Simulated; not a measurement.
# Pt/BeO/Pt: current against voltage, part 4 of 5

Wanted: I(V) for Pt/BeO/Pt. Both electrodes are Pt fcc(111); the barrier is BeO wurtzite(0001) (whole bilayers). In the first transport cell, after relaxation, the nearest pair of electrode and barrier is Pt–O at 2.20 Å, along the normal, at the lower face and Pt–Be at 2.41 Å, along the normal, at the upper one. All share a net of side 2.71 Å, which strains the lower electrode by -3.5 % and the barrier by +0.0 %, against typed lattice constants near PBE's. The first steps treat the bulk electrodes alone.

PBE DFT, plane waves, PAW files (the session's first sound run).

So far. Step 3 (Relaxation): The largest force component on a free atom ends at 0.032 eV/Å. The work functions of the outer faces are 5.82 and 5.76 eV. Step 4 (Current against voltage): All 5 points reached self-consistency. On every other mesh point the currents change by up to 21 %. The leads' potential repeats within 31 meV.

**5. T(E) of the junction**

This step: PBE DFT, plane waves, PAW files; ballistic transmission by layer matching between semi-infinite leads.

System of this step: Pt/BeO/Pt. The cell holds 24 atoms: 16 Pt, 4 O and 4 Be. Its edges and angles: a = 2.710 Å, b = 2.710 Å, c = 59.263 Å, α = 90.0°, β = 90.0°, γ = 120.0°. Regions: left electrode, 8 atoms (8 Pt); barrier, 8 atoms (4 O and 4 Be); right electrode, 8 atoms (8 Pt). Vacuum lies along c.

The relaxed core is set between ideal electrode layers (this cell holds 8 atomic planes between the electrodes; where that differs from the relaxed slab, whole periods were copied in or cut out without a new relaxation), which the solver continues as semi-infinite leads. A wide energy window on a coarse mesh (18×18) shows where the Fermi level lies against the barrier's bands; the projected density of states shows how far the metals' states reach in.

input.yaml

```yaml
crystal:
  lattice:
    - [2.71, 0.0, 0.0]
    - [-1.355, 2.3469288443, 0.0]
    - [0.0, 0.0, 59.2630667215]
  atoms:
    - { symbol: Pt, position: [0.66666667, 0.33333333, 0.1181174108] }
    - { symbol: Pt, position: [0.0, 0.0, 0.1585027631] }
    - { symbol: Pt, position: [0.33333333, 0.66666667, 0.1988881154] }
    - { symbol: Pt, position: [0.66666667, 0.33333333, 0.2392734676] }
    - { symbol: Pt, position: [0.0, 0.0, 0.2796588199] }
    - { symbol: Pt, position: [0.33333333, 0.66666667, 0.3200441722] }
    - { symbol: Pt, position: [0.66666667, 0.33333333, 0.3604295245] }
    - { symbol: Pt, position: [0.0, 0.0, 0.400547477] }
    - { symbol: O, position: [0.0, 0.0, 0.4377229974] }
    - { symbol: Be, position: [0.33333333, 0.66666667, 0.4456389375] }
    - { symbol: O, position: [0.33333333, 0.66666667, 0.4743021882] }
    - { symbol: Be, position: [0.0, 0.0, 0.4830390149] }
    - { symbol: O, position: [0.0, 0.0, 0.5114765607] }
    - { symbol: Be, position: [0.33333333, 0.66666667, 0.5202202146] }
    - { symbol: O, position: [0.33333333, 0.66666667, 0.5487551531] }
    - { symbol: Be, position: [0.0, 0.0, 0.5574800792] }
    - { symbol: Pt, position: [0.0, 0.0, 0.5980813045] }
    - { symbol: Pt, position: [0.33333333, 0.66666667, 0.6395704755] }
    - { symbol: Pt, position: [0.66666667, 0.33333333, 0.6799558278] }
    - { symbol: Pt, position: [0.0, 0.0, 0.7203411801] }
    - { symbol: Pt, position: [0.33333333, 0.66666667, 0.7607265324] }
    - { symbol: Pt, position: [0.66666667, 0.33333333, 0.8011118846] }
    - { symbol: Pt, position: [0.0, 0.0, 0.8414972369] }
    - { symbol: Pt, position: [0.33333333, 0.66666667, 0.8818825892] }
kpoints:
  mp_grid: { grid: [12, 12, 1] }
scf:
  occupations: { method: fermi_dirac, width: 0.1 }
  max_iter: 150
hamiltonian:
  xc: pbe
output:
  transmission:
    kmesh: [18, 18]
    e_range: [-4, 2]
    de: 0.1
    leads: [[3, 4], [20, 21]]
  dos: { projected: true, e_range: [-6, 5], de: 0.05 }
  write_potential: true
  write_density: true
  volumetric_format: npy
```

Started as:

```bash
$ dft run input.yaml --threads 4 --pin off --max-ram 16384MiB --backend cpu --events-out ev --progress --plain --runs-dir out
```

Numbers of over 12 decimals in the logs are rounded to 6 here.

Log:

```text
[...]
Crystal: 24 atoms, lattice volume = 376.924 Å³
Basis set: ecut = 420 eV, 7441 PW (Γ)
Bands: 192, of which v1, the nominal top of the filled ones, is band 160 counted from 1 (159 counted from 0)
Symmetry: 6 space group operations
[...]
k-points: 19 of 144 (time reversal used)
[...]
SCF iter   1: F=—  HF=-203022.036921 eV  |F-HF|=—  |Δ(HF+E_count)|=         —  Δρ=6.69e-2  dr2=3.65e3  ethr=1.77e-3  ⟨swp⟩=7.4  Hψ=15521  notcnv=0  defer=89
[...]
SCF iter  13: F=-203018.383023 eV  HF=-203018.383023 eV  |F-HF|=2.20e-8  |Δ(HF+E_count)|=   1.04e-8  Δρ=1.27e-6  dr2=2.31e-8  ethr=3.13e-11  ⟨swp⟩=12.2  Hψ=12456  notcnv=0
SCF 1 converged in 13 iterations: F = -203018.383023 eV  dr2 = 2.31e-8
[...]
transmission: 199 of 1961 steps passed
transmission: 395 of 1961 steps passed
[...]
transmission: 1961 of 1961 steps passed
[...]
SCF converged after 13 iterations
Free energy (F): -203018.383023 eV
[...]
Internal energy: -203017.621833 eV  (E = F + TS)
E sigma→0 (E₀):  -203018.002428 eV
Entropy (-TS):   -0.761190 eV (-31.716 meV/atom)
Fermi energy:    14.959136 eV
[...]
--- Band table (eV; the first three rows and the last of 19) ---
  k-point 0: bands = [... 156 lower, 13.9750, 13.9750, 14.1629, 14.1629, 14.1940, 14.2554, 14.2554, 14.4712, ... 28 higher]
  k-point 1: bands = [... 156 lower, 13.8471, 13.8575, 13.9540, 13.9689, 14.1116, 14.1568, 14.2424, 14.3539, ... 28 higher]
  k-point 2: bands = [... 156 lower, 13.7506, 13.7960, 13.8812, 14.0567, 14.1187, 14.1925, 14.3617, 14.4554, ... 28 higher]
  k-point 18: bands = [... 156 lower, 14.6548, 14.6549, 14.6729, 15.0046, 19.3199, 20.0208, 20.0290, 20.0477, ... 28 higher]
--- Transmission ---
  basis      : 55 plane waves across, 53 finite elements along
  points     : 37, standing for a mesh of 18 x 18
  energies   : 61 from -4.000000 to 2.000000 eV about the Fermi level, 0.100000 eV apart; the leads are filled to 0.000000 eV, and channels, transmission and decay are at 0.000000 eV
  crystal 0  : Pt1, at the sites [3, 4], period 2.3934 Å, over 16.75 Å; its Hamiltonian steps by up to 6.6 meV
    offset         : up to 0.0000 Å between an atom of the period and one for which it stands
    channels       : 1.277778e0 a spin
    conductance    : none, the energies end too early or step too widely for 300 K: set another output.transmission.e_range or a lower de, or, where they end at an eighth of basis.ecutwfc, a higher one
    slowest decay  : 0.1441 /Å at (0.0000, 0.0000)
[...]
channels       : 1.314815e0 a spin
[...]
slowest decay  : 0.1473 /Å at (0.0000, 0.0000)
  junction   : crystal 0 to crystal 1, 14.68 to 43.19 Å
    transmission   : 1.128521e-4 a spin
[...]
```

Elapsed: 2.3 min, on 4 threads of Arm Neoverse V1, shared host; peak memory 2.5 GiB; 8.8 min of CPU time.

Numbers from this step:

| Property | Result |
| --- | --- |
| free energy | -203018.3830 eV |
| Fermi energy | 14.96 eV |
| level to which the leads are filled | 0 eV from the Fermi level |
| transmission at the Fermi level (a spin, zone mean) | 1.13e-4 |
| channels of the lower lead | 1.278 |
| channels of the upper lead | 1.315 |
| potential step in the lower lead | 6.6 meV |
| potential step in the upper lead | 9.4 meV |

One spin. The transmission, zone mean by energy, zero at the Fermi level:

```tsv
energy (eV)	transmission, zone mean
-4.00	0.213
-3.80	0.132
-3.70	0.127
-3.50	0.0981
-3.40	0.0516
-3.30	0.0756
-3.20	0.0574
-3.00	0.0314
-2.90	0.0226
-2.70	0.0136
-2.50	0.00462
-2.40	0.00545
-2.20	0.00136
-2.10	0.00115
-1.90	5.5e-4
-1.70	3.1e-4
-1.60	2.0e-4
-1.40	5.3e-4
-1.20	2.6e-4
-1.10	2.0e-4
-0.90	1.4e-4
-0.80	1.2e-4
-0.60	1.4e-4
-0.40	1.1e-4
-0.30	1.2e-4
-0.10	1.2e-4
0.00	1.1e-4
0.10	1.0e-4
0.20	1.1e-4
0.40	1.1e-4
0.50	1.1e-4
0.70	6.2e-5
0.90	5.8e-5
1.00	5.8e-5
1.20	5.8e-5
1.40	5.2e-5
1.50	4.6e-5
1.70	3.6e-5
1.80	3.2e-5
2.00	3.4e-5
```

One spin. Table of open channels, zone mean by energy, zero at the Fermi level:

```tsv
energy (eV)	lower lead	upper lead
-4.00	1.41	1.41
-3.70	1.62	1.62
-3.40	1.39	1.39
-3.10	1.42	1.42
-2.90	1.51	1.51
-2.60	1.59	1.59
-2.30	1.66	1.66
-2.00	1.86	1.86
-1.70	1.75	1.75
-1.40	1.56	1.56
-1.10	1.67	1.67
-0.90	1.72	1.72
-0.60	1.63	1.63
-0.30	1.81	1.80
0.00	1.28	1.31
0.30	0.981	0.981
0.60	0.593	0.593
0.90	0.602	0.602
1.10	0.694	0.694
1.40	0.713	0.713
1.70	0.713	0.713
2.00	0.704	0.704
```

Transmission over k1 and k2. At 0.0000 eV from the Fermi level.

Values in units of 1e-3, 12 rows by 16 columns, each cell a mean:
```
0.1 0.2 0.1 0.0 0.0 0.0 0.0 0.1 0.2 0.1 0.0 0.0 0.0 0.0 0.0 0.0
0.0 0.1 0.1 0.1 0.1 0.1 0.1 0.1 0.1 0.1 0.0 0.0 0.0 0.0 0.0 0.0
0.0 0.0 0.1 0.1 0.0 0.0 0.0 0.0 0.0 0.1 0.0 0.0 0.0 0.0 0.0 0.0
0.0 0.0 0.1 0.0 0.0 0.1 0.2 0.2 0.1 0.0 0.0 0.1 0.0 0.0 0.0 0.0
0.0 0.0 0.1 0.1 0.0 0.2 0.7 1.1 0.9 0.4 0.1 0.0 0.1 0.1 0.0 0.0
0.2 0.2 0.1 0.1 0.0 0.1 0.7 1.4 0.6 1.1 0.4 0.1 0.0 0.1 0.1 0.1
0.0 0.1 0.1 0.1 0.1 0.0 0.2 0.6 1.2 1.2 0.7 0.2 0.0 0.1 0.1 0.1
0.0 0.0 0.0 0.0 0.0 0.0 0.0 0.1 0.4 0.5 0.4 0.1 0.0 0.0 0.0 0.0
0.0 0.0 0.0 0.0 0.0 0.0 0.1 0.1 0.0 0.0 0.0 0.0 0.0 0.1 0.1 0.0
0.0 0.0 0.0 0.0 0.0 0.0 0.0 0.1 0.1 0.1 0.0 0.0 0.1 0.1 0.1 0.0
0.0 0.0 0.0 0.0 0.0 0.0 0.0 0.1 0.1 0.1 0.0 0.0 0.0 0.1 0.1 0.1
0.1 0.0 0.0 0.0 0.0 0.0 0.0 0.1 0.2 0.1 0.0 0.0 0.0 0.0 0.0 0.1
```
Columns: k1 (b1) from -0.5 to 0.444; rows upwards: k2 (b2) from -0.5 to 0.444.

Open channels of the lower lead over k1 and k2. At 0.0000 eV from the Fermi level.

Ten even steps from '0' (0.00) to '9' (3.00):
```
666339336663333333
369633336963363363
336633333663333033
633333333333363333
693333333333396363
333333333333333333
333333333333333333
666333333333333666
669633333033333696
666633333333333366
333333333333333333
333333333333333333
636369333333333339
633336333333333333
333033336633333663
336336336963333696
633333336663393366
663366336663366336
```
Columns: k1 (b1) from -0.5 to 0.444; rows upwards: k2 (b2) from -0.5 to 0.444.

Projected DOS an atom over height of the atomic layer and energy from the Fermi level. Layers: Pt Pt Pt Pt Pt Pt Pt Pt O Be O Be O Be O Be Pt Pt Pt Pt Pt Pt Pt Pt; projections on atoms miss part of the total, and the computed bands can run out at the top of the range; a column is the mean of 2 neighbouring layers, the last of those left over.

Ten even steps from '_' (0.00 states/eV) to '@' (1.92 states/eV), each cell a mean:
```
________________________
________________________
__......________________
______..____________..__
....__..__________..__..
........________........
........________........
........________........
........________::......
++++++**________==++++++
@@%%%%##________%%%%%%@@
##******________******##
%%******________@@****%%
########________%%######
##******________##****##
##****##....____##****##
%%%%%%%%::::....%%%%%%%%
##%%%%##::++==::%%%%%%##
%%%%%%%%----==--%%%%%%%%
++******--::----******++
++++++++::::::--++++++++
##******....::::******##
```
Columns: height of the atomic layer (Å) from 8.2 to 51.1 (not evenly spaced); rows upwards: energy from the Fermi level (eV) from -6 to 5.

At the Fermi level the transmission is 1.1e-4, as a zone mean for one spin on this coarse mesh. At the Fermi level the layers of this cell's barrier hold from 1.6e-4 to 0.10 states an eV and atom. In the worse lead the potential repeats within 9.4 meV, which the program lets pass.

(Continued in part 5 of 5.)

[Logs are printed without paths, hosts, clocks, repeated set-up lines and the standing remarks that a program may print on its own settings, such as how far it seeks lower states.]

[Hosts, paths, dates, database ids (printed as entryN), source tags and the programs' standing remarks are cut or masked in the printed files.]
